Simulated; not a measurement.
# Tl2MoBr6 (started from the K2PtCl6 type) (Fm-3m): how robust is the cRPA U?

Wanted: the sensitivity and cost of U and J for Tl2MoBr6 (started from the K2PtCl6 type) (Fm-3m).

Calculated with an electronic-structure code; constrained RPA on LDA, plane waves, PAW.

The structure was built from a prototype and need not be the compound's stable phase.

## 1. Starting point

It takes space group Fm-3m (No. 225, cubic). Conventional cell: a = 9.897 Å, b = 9.897 Å, c = 9.897 Å, α = 90.00°, β = 90.00°, γ = 90.00°. Nearest to Tl lie 12 Br at 3.50 Å. Mo has 6 Br at 2.48 Å nearest. Nearest to Br lie 1 Mo at 2.48 Å. Farther neighbours and most contacts between anions are not listed.

The structure was relaxed with LDA. The structure type comes from a generator and need not be one that this composition takes. The structure was generated from a model, not taken from a measurement. The runs that relaxed it are not among those shown. The program's search for lower electronic states was switched off, so nothing shows that the state found is the lowest. Spin-orbit coupling is left out unless a step names it. The default PAW set here is soft_2. Its files were made with PBE.

## 2. Base: Mo t2g, bands v1 to c2, 2×2×2 mesh, medium accuracy

Constrained RPA screens the interaction with every transition except those inside the target bands, which a later many-body model would treat itself.

The input, input.yaml:

```yaml
crystal:
  lattice:
    - [0.0, 4.94866847, 4.94866847]
    - [4.94866847, 0.0, 4.94866847]
    - [4.94866847, 4.94866847, 0.0]
  atoms:
    - { symbol: Tl, position: [0.25, 0.25, 0.25] }
    - { symbol: Tl, position: [0.75, 0.75, 0.75] }
    - { symbol: Mo, position: [0.0, 0.0, 0.0] }
    - { symbol: Br, position: [0.2505093822, 0.2505093822, 0.7494906178] }
    - { symbol: Br, position: [0.7494906178, 0.7494906178, 0.2505093822] }
    - { symbol: Br, position: [0.2505093822, 0.7494906178, 0.2505093822] }
    - { symbol: Br, position: [0.7494906178, 0.2505093822, 0.7494906178] }
    - { symbol: Br, position: [0.7494906178, 0.2505093822, 0.2505093822] }
    - { symbol: Br, position: [0.2505093822, 0.7494906178, 0.7494906178] }
kpoints:
  mp_grid: { grid: [4, 4, 4] }
hamiltonian:
  xc: lda
scf:
  occupations: { method: gaussian, width: 0.08 }
  n_extra_bands: 19
  max_iter: 150
  lower_state_search: "off"
output:
  crpa:
    kmesh: [2, 2, 2]
    target_bands: [v1, c2]
    projections: [{ species: Mo, l: d, shell: 4, orbitals: [dxz, dyz, dxy] }]
  local_orbitals:
    kmesh: [4, 4, 4]
    orbitals: [{ species: Mo, l: d, shell: 4, orbitals: [dxz, dyz, dxy] }]
    window: { bands: [v1, c2] }
    seedname: lo
```

Started as:

```console
> dft run input.yaml --threads 4 --pin off --max-ram 14745MiB --backend cpu --events-out ev --progress --plain --runs-dir out
```

Numbers of over 12 decimals in the logs are rounded to 6 here.

What it wrote:

```text
scf.n_extra_bands = 19 over 41 filled bands (N_el = 82.0): the run solves 60 bands
Engine: dft, aarch64-unknown-linux-gnu
Pseudopotentials: kind: paw
Pseudopotential: Tl, paw, valence charge 13, recommended cutoff 420 eV (normal), Tl.paw
Pseudopotential: Mo, paw, valence charge 14, recommended cutoff 420 eV (normal), Mo.paw
Pseudopotential: Br, paw, valence charge 7, recommended cutoff 420 eV (normal), Br.paw
Functional definition: SPW92
  exchange = slater_x
  correlation = pw_c
Crystal: 9 atoms, lattice volume = 242.379 Å³
Basis set: ecut = 420 eV, 4693 PW (Γ)
Bands: 60, of which v1, the nominal top of the filled ones, is band 41 counted from 1 (40 counted from 0)
Symmetry: 48 space group operations
Space group: Fm-3m (ITA 225), of the structure as read, at distance tolerance 6.2e-5 Å
k-points: 8 of 64
Non-local potential: Tl, projectors of the file, l = 0: 2, l = 1: 2, l = 2: 2, l = 3: 1
Non-local potential: Mo, projectors of the file, l = 0: 3, l = 1: 2, l = 2: 2, l = 3: 1
Non-local potential: Br, projectors of the file, l = 0: 2, l = 1: 2, l = 2: 2
PAW form: soft (Blöchl's): semilocal exchange-correlation on the pseudo side does not see the compensation charge
PAW frozen core: Tl, regenerated for the run's functional, and the local potential with it (the file was generated under x = pbe(κ = 0.804, μ = 0.219515), c = pbe(β = 0.066725))
PAW frozen core: Mo, regenerated for the run's functional, and the local potential with it (the file was generated under x = pbe(κ = 0.804, μ = 0.219515), c = pbe(β = 0.066725))
PAW frozen core: Br, regenerated for the run's functional, and the local potential with it (the file was generated under x = pbe(κ = 0.804, μ = 0.219515), c = pbe(β = 0.066725))
PAW one-centre angular grid: Tl, 590 points (default); XC on 64 Gauss nodes
PAW one-centre angular grid: Mo, 590 points (default); XC on 64 Gauss nodes
PAW one-centre angular grid: Br, 110 points (default); XC on 64 Gauss nodes
Initial density: superposition of atomic densities (neutral atoms: chi_scale 0, normalization atom), corrected by the library's trained network
Initial wavefunctions: pseudopotential atomic-orbital guess
Functional: x = slater, c = lda
SCF iter   1: F=—  HF=-43304.540083 eV  |F-HF|=—  |Δ(HF+E_count)|=         —  Δρ=4.29e-3  dr2=2.94e-2  ethr=1.77e-3  ⟨swp⟩=7.2  Hψ=2185  notcnv=0  defer=62
preconditioner: auto → Kerker (q_TF=auto, 2.277 Å⁻¹)  [metal: Δε(μ)=0.026 eV  Ē_g=12.452 eV  σ=0.080 eV  W_gap=0.18  n_scr=58 (ndim 8)  ℏωp=20.5 eV  f_vac=0.002  D(μ)=11.41/eV (n_scr^D=112)]
SCF iter   2: F=—  HF=-43304.540650 eV  |F-HF|=—  |Δ(HF+E_count)|=   5.67e-4  Δρ=2.38e-3  dr2=9.74e-3  ethr=3.58e-5  ⟨swp⟩=2.1  Hψ=830  notcnv=0  defer=69
[...]
SCF iter   6: F=—  HF=-43304.538450 eV  |F-HF|=—  |Δ(HF+E_count)|=   3.43e-6  Δρ=1.26e-5  dr2=8.26e-7  ethr=1.49e-8  ⟨swp⟩=2.1  Hψ=588  notcnv=0  defer=69
SCF iter   7: F=—  HF=-43304.538449 eV  |F-HF|=—  |Δ(HF+E_count)|=   2.95e-7  Δρ=3.65e-6  dr2=1.11e-7  ethr=1.01e-9  ⟨swp⟩=2.4  Hψ=685  notcnv=0  defer=69
SCF iter   8: F=-43304.538449 eV  HF=-43304.538449 eV  |F-HF|=1.22e-8  |Δ(HF+E_count)|=   1.50e-8  Δρ=1.50e-6  dr2=2.17e-8  ethr=1.22e-10  ⟨swp⟩=12.9  Hψ=2006  notcnv=0
SCF 1 converged in 8 iterations: F = -43304.538449 eV  dr2 = 2.17e-8
[...]
NSCF: frozen V_eff on 11 k-points
NSCF: frozen V_eff on 3 k-points
[...]
cRPA screening: q 1/8
cRPA screening: q 2/8
cRPA screening: q 6/8 (q-point 4)
SCF converged after 8 iterations
Free energy (F): -43304.538449 eV
Harris-Foulkes:  -43304.538449 eV  (|F-HF|=1.22e-8)
Internal energy: -43304.501953 eV  (E = F + TS)
E sigma→0 (E₀):  -43304.520201 eV
Entropy (-TS):   -0.036497 eV (-4.055 meV/atom)
Fermi energy:    6.720815 eV
--- Per-component energies (eV) ---
  E_band       = -333.738891
  E_kinetic    = 1908.214248
  E_local      = -4933.297211  (includes V_loc(G=0)·N_el)
  E_nonlocal   = 1224.099661
  E_hartree    = 1686.962487
  E_xc         = -2206.720359
  E_vxc        = -1142.378569  (∫ρ·V_xc dr)
  E_paw        = -35786.642324  (= ΣΔE_a)
  E_vpaw       = -764.297779  (= ΣTr[D̂ρ^β])
  E_aug_tail   = 0.000111  (compensation charges beyond the density's cutoff)
  E_ewald      = -5198.547329
  E_core_change = 1.428762  (= ΣΔE_core)
  E_smearing   = -0.036497  (= −TS)
  E_closure    = -0.000000  (closes the sum)
  Σ components = -43304.538449   (vs F -43304.538449, Δ=0.00e0)
--- Band table (eV; the first three rows and the last of 8) ---
  k-point 0: bands = [... 37 lower, 5.3799, 5.3799, 5.3799, 6.2550, 6.2550, 6.2550, 10.0377, 10.0377, ... 15 higher]
  k-point 1: bands = [... 37 lower, 5.0781, 5.0781, 5.1794, 6.5223, 6.5223, 6.5383, 9.7127, 9.7127, ... 15 higher]
  k-point 2: bands = [... 37 lower, 4.7999, 4.9722, 4.9722, 6.7122, 6.7122, 6.8201, 8.8785, 9.0789, ... 15 higher]
  k-point 7: bands = [... 37 lower, 4.5624, 4.8584, 4.8584, 6.9870, 6.9870, 7.2212, 8.8252, 9.2608, ... 15 higher]
--- cRPA (band scheme, projected local orbitals): target bands 41..43 (1-based), 3 Wannier function(s), 2×2×2 mesh, 86 bands' worth read of 91 solved, ecut_chi 136.0 eV, v(q+G=0) probe_charge, pair densities all_electron ---
  bands read: the sum over 86 bands ends inside a degenerate multiplet in 5 slots, whose members it reads at an even weight; the widest, k=0: bands 85 to 87 (counted from 1) at 2/3 each
  χ-basis size per q: N_G = 846..893
  window electrons = 2.0000, filled by tetrahedron_uncorrected; constrained ε̄⁻¹(q = 0, 0) head = 0.117416; min gauge Gram eig = 0.5975
  Kanamori averages over each shell's own Wannier functions (sites counted from 0, functions from 1):
    Site 2, 4D, 3 of 5 d orbitals (Wannier functions 1, 2, 3; wannier90's mr 2, 3, 5):
      screened: U = 1.9225 eV, U' = 1.4193 eV, J = 0.2245 eV
      screened, to within: U = 4.2e-3 eV, U' = 4.2e-3 eV, J = 5.0e-4 eV
      bare: V = 9.9709 eV, V' = 9.2238 eV, J = 0.3306 eV
  Hermiticity witness max|P − P†| over intra, direct and exchange elements: 8.88e-15 eV (screened), 2.12e-27 eV (bare)
  Reality witness max|Im| over intra, direct and exchange elements: 1.09e-19 eV (screened), 7.66e-19 eV (bare)
```

The job ended after 27 s (4 threads of Arm Neoverse V1, shared host; peak memory 1.1 GiB).

Reading the cycles: dr2 is the Hartree energy of the density residual (eV), the measure of convergence; HF is the Harris–Foulkes estimate of the energy, which meets the free energy F at convergence.

Numbers from this step:

| Property | Result |
| --- | --- |
| U | 1.923 eV |
| U prime (inter-orbital) | 1.419 eV |
| J | 0.2245 eV |
| bare V | 9.971 eV |
| bare J | 0.3306 eV |
| stated bound on U | 0.004132 eV |
| U over bare V | 0.1928 |
| electrons in the window | 2.000 |
| head of the constrained inverse dielectric matrix | 0.1174 |
| least eigenvalue of the projection's overlap | 0.5975 |
| target functions | 3 |
| bands in the sums | 86 |
| r.m.s. miss of the model bands | 0.005116 eV |
| width of the target bands | 0.9728 eV |
| weight of the projected orbitals in the window | 0.6908 |

On the Mo t2g shell, screening brings the on-site interaction from 10.0 eV down to U = 1.92 eV.

## 3. Changed: 4×4×4 mesh

Changes to input.yaml since step 2:

```diff
@@ -26,9 +26,4 @@
   crpa:
-    kmesh: [2, 2, 2]
+    kmesh: [4, 4, 4]
     target_bands: [v1, c2]
     projections: [{ species: Mo, l: d, shell: 4, orbitals: [dxz, dyz, dxy] }]
-  local_orbitals:
-    kmesh: [4, 4, 4]
-    orbitals: [{ species: Mo, l: d, shell: 4, orbitals: [dxz, dyz, dxy] }]
-    window: { bands: [v1, c2] }
-    seedname: lo
```

What it wrote:

```text
[...]
Crystal: 9 atoms, lattice volume = 242.379 Å³
Basis set: ecut = 420 eV, 4693 PW (Γ)
Bands: 60, of which v1, the nominal top of the filled ones, is band 41 counted from 1 (40 counted from 0)
Symmetry: 48 space group operations
[...]
k-points: 8 of 64
[...]
SCF iter   1: F=—  HF=-43304.540083 eV  |F-HF|=—  |Δ(HF+E_count)|=         —  Δρ=4.29e-3  dr2=2.94e-2  ethr=1.77e-3  ⟨swp⟩=7.2  Hψ=2185  notcnv=0  defer=62
[...]
SCF iter   8: F=-43304.538449 eV  HF=-43304.538449 eV  |F-HF|=1.22e-8  |Δ(HF+E_count)|=   1.50e-8  Δρ=1.50e-6  dr2=2.17e-8  ethr=1.22e-10  ⟨swp⟩=12.9  Hψ=2006  notcnv=0
SCF 1 converged in 8 iterations: F = -43304.538449 eV  dr2 = 2.17e-8
[...]
NSCF: frozen V_eff on 8 k-points
[...]
cRPA screening: q 1/64
cRPA screening: q 2/64
cRPA screening: q 10/64 (q-point 3)
cRPA screening: q 14/64 (q-point 6)
cRPA screening: q 20/64 (q-point 7)
cRPA screening: q 44/64 (q-point 8)
cRPA screening: q 56/64 (q-point 11)
cRPA screening: q 59/64 (q-point 28)
SCF converged after 8 iterations
Free energy (F): -43304.538449 eV
[...]
Internal energy: -43304.501953 eV  (E = F + TS)
E sigma→0 (E₀):  -43304.520201 eV
Entropy (-TS):   -0.036497 eV (-4.055 meV/atom)
Fermi energy:    6.720815 eV
[...]
--- Band table (eV; the first three rows and the last of 8) ---
  k-point 0: bands = [... 37 lower, 5.3799, 5.3799, 5.3799, 6.2550, 6.2550, 6.2550, 10.0377, 10.0377, ... 15 higher]
  k-point 1: bands = [... 37 lower, 5.0781, 5.0781, 5.1794, 6.5223, 6.5223, 6.5383, 9.7127, 9.7127, ... 15 higher]
  k-point 2: bands = [... 37 lower, 4.7999, 4.9722, 4.9722, 6.7122, 6.7122, 6.8201, 8.8785, 9.0789, ... 15 higher]
  k-point 7: bands = [... 37 lower, 4.5624, 4.8584, 4.8584, 6.9870, 6.9870, 7.2212, 8.8252, 9.2608, ... 15 higher]
[...]
χ-basis size per q: N_G = 846..893
[...]
Site 2, 4D, 3 of 5 d orbitals (Wannier functions 1, 2, 3; wannier90's mr 2, 3, 5):
      screened: U = 1.9522 eV, U' = 1.4615 eV, J = 0.2194 eV
      screened, to within: U = 4.3e-3 eV, U' = 4.3e-3 eV, J = 5.0e-4 eV
      bare: V = 9.6934 eV, V' = 8.9562 eV, J = 0.3248 eV
[...]
```

Wall time 2.9 min (4 threads); peak memory 1.6 GiB.

Numbers from this step:

| Item | Value |
| --- | --- |
| U | 1.952 eV |
| U prime (inter-orbital) | 1.462 eV |
| J | 0.2194 eV |
| bare V | 9.693 eV |
| bare J | 0.3248 eV |
| stated bound on U | 0.004275 eV |
| U over bare V | 0.2014 |
| electrons in the window | 2.000 |
| head of the constrained inverse dielectric matrix | 0.1663 |
| least eigenvalue of the projection's overlap | 0.5975 |
| target functions | 3 |
| bands in the sums | 86 |
| width of the target bands | 0.9728 eV |
| weight of the projected orbitals in the window | 0.6908 |

On the Mo t2g shell, screening brings the on-site interaction from 9.7 eV down to U = 1.95 eV.

## 4. Changed: sums over states on smooth products

Changes to input.yaml since step 3:

```diff
@@ -26,4 +26,8 @@
   crpa:
-    kmesh: [4, 4, 4]
+    kmesh: [2, 2, 2]
     target_bands: [v1, c2]
     projections: [{ species: Mo, l: d, shell: 4, orbitals: [dxz, dyz, dxy] }]
+    accuracy: sum_over_states
+    pair_densities: pseudo
+    n_empty_bands: 82
+    ecut_chi: 136
```

What it wrote:

```text
[...]
Crystal: 9 atoms, lattice volume = 242.379 Å³
Basis set: ecut = 420 eV, 4693 PW (Γ)
Bands: 60, of which v1, the nominal top of the filled ones, is band 41 counted from 1 (40 counted from 0)
Symmetry: 48 space group operations
[...]
k-points: 8 of 64
[...]
χ-basis size per q: N_G = 846..893
[...]
U and J over all bands: no bound (output.crpa.accuracy: sum_over_states); those below are of the sums over the bands read on the sphere of ecut_chi alone
[...]
Site 2, 4D, 3 of 5 d orbitals (Wannier functions 1, 2, 3; wannier90's mr 2, 3, 5):
      screened: U = 2.0339 eV, U' = 1.4303 eV, J = 0.2655 eV
      bare: V = 9.9709 eV, V' = 9.2238 eV, J = 0.3306 eV
[...]
[key lines of the parts left out:]
SCF converged after 8 iterations
Free energy (F): -43304.538449 eV
Fermi energy:    6.720815 eV
```

It took 7.7 s on 4 threads; peak memory 0.71 GiB.

This variant gives U = 2.03 eV against 1.92 eV. It is a finite sum over empty states with no bound on its error and stays out of the table below.

## 5. Changed: sums over states

Changes to input.yaml since step 4:

```diff
@@ -30,4 +30,3 @@
     accuracy: sum_over_states
-    pair_densities: pseudo
-    n_empty_bands: 82
-    ecut_chi: 136
+    n_empty_bands: 164
+    ecut_chi: 70
```

What it wrote:

```text
[...]
Crystal: 9 atoms, lattice volume = 242.379 Å³
Basis set: ecut = 420 eV, 4693 PW (Γ)
Bands: 60, of which v1, the nominal top of the filled ones, is band 41 counted from 1 (40 counted from 0)
Symmetry: 48 space group operations
[...]
k-points: 8 of 64
[...]
k-point 2: bands = [... 37 lower, 4.7999, 4.9722, 4.9722, 6.7122, 6.7122, 6.8201, 8.8785, 9.0789, ... 15 higher]
  k-point 7: bands = [... 37 lower, 4.5624, 4.8584, 4.8584, 6.9870, 6.9870, 7.2212, 8.8252, 9.2608, ... 15 higher]
[...]
χ-basis size per q: N_G = 326..332
[...]
Site 2, 4D, 3 of 5 d orbitals (Wannier functions 1, 2, 3; wannier90's mr 2, 3, 5):
      screened: U = 1.9679 eV, U' = 1.4151 eV, J = 0.2464 eV
      bare: V = 9.9709 eV, V' = 9.2238 eV, J = 0.3306 eV
[...]
[key lines of the parts left out:]
SCF converged after 8 iterations
Free energy (F): -43304.538449 eV
Fermi energy:    6.720815 eV
```

Wall time 11 s (4 threads); peak memory 1.1 GiB.

This variant gives U = 1.97 eV against 1.92 eV. It is a finite sum over empty states with no bound on its error and stays out of the table below.

## 6. Changed: one k-point

Changes to input.yaml since step 5:

```diff
@@ -26,7 +26,4 @@
   crpa:
-    kmesh: [2, 2, 2]
+    kmesh: [1, 1, 1]
     target_bands: [v1, c2]
     projections: [{ species: Mo, l: d, shell: 4, orbitals: [dxz, dyz, dxy] }]
-    accuracy: sum_over_states
-    n_empty_bands: 164
-    ecut_chi: 70
```

What it wrote:

```text
[...]
Crystal: 9 atoms, lattice volume = 242.379 Å³
Basis set: ecut = 420 eV, 4693 PW (Γ)
Bands: 60, of which v1, the nominal top of the filled ones, is band 41 counted from 1 (40 counted from 0)
Symmetry: 48 space group operations
[...]
k-points: 8 of 64
[...]
k-point 7: bands = [... 37 lower, 4.5624, 4.8584, 4.8584, 6.9870, 6.9870, 7.2212, 8.8252, 9.2608, ... 15 higher]
[...]
χ-basis size per q: N_G = 893..893
[...]
Site 2, 4D, 3 of 5 d orbitals (Wannier functions 1, 2, 3; wannier90's mr 2, 3, 5):
      screened: U = 1.8940 eV, U' = 1.2794 eV, J = 0.2830 eV
      screened, to within: U = 6.4e-3 eV, U' = 6.4e-3 eV, J = 8.1e-4 eV
      bare: V = 11.8011 eV, V' = 10.9504 eV, J = 0.3987 eV
[...]
[key lines of the parts left out:]
SCF converged after 8 iterations
Free energy (F): -43304.538449 eV
Fermi energy:    6.720815 eV
```

Wall time 7.8 s (4 threads); peak memory 0.84 GiB.

The run ended normally, though the input holds a fault or crude settings.

The fault put into this input: one k-point. It printed U = 1.89 eV, which is no property of the model meant.

(Part 1 of 2 ends here.)

[Paths, hosts, dates, memory and timing lines, banners, echoed tables and standing remarks are left out of the program output.]

[Logs are printed without paths, hosts, clocks, repeated set-up lines and the standing remarks that a program may print on its own settings, such as how far it seeks lower states.]

[Runs of the session that timed out or met a known fault of the program may be left out.]

[Hosts, paths, dates, database ids (printed as entryN), source tags and the programs' standing remarks are cut or masked in the printed files.]
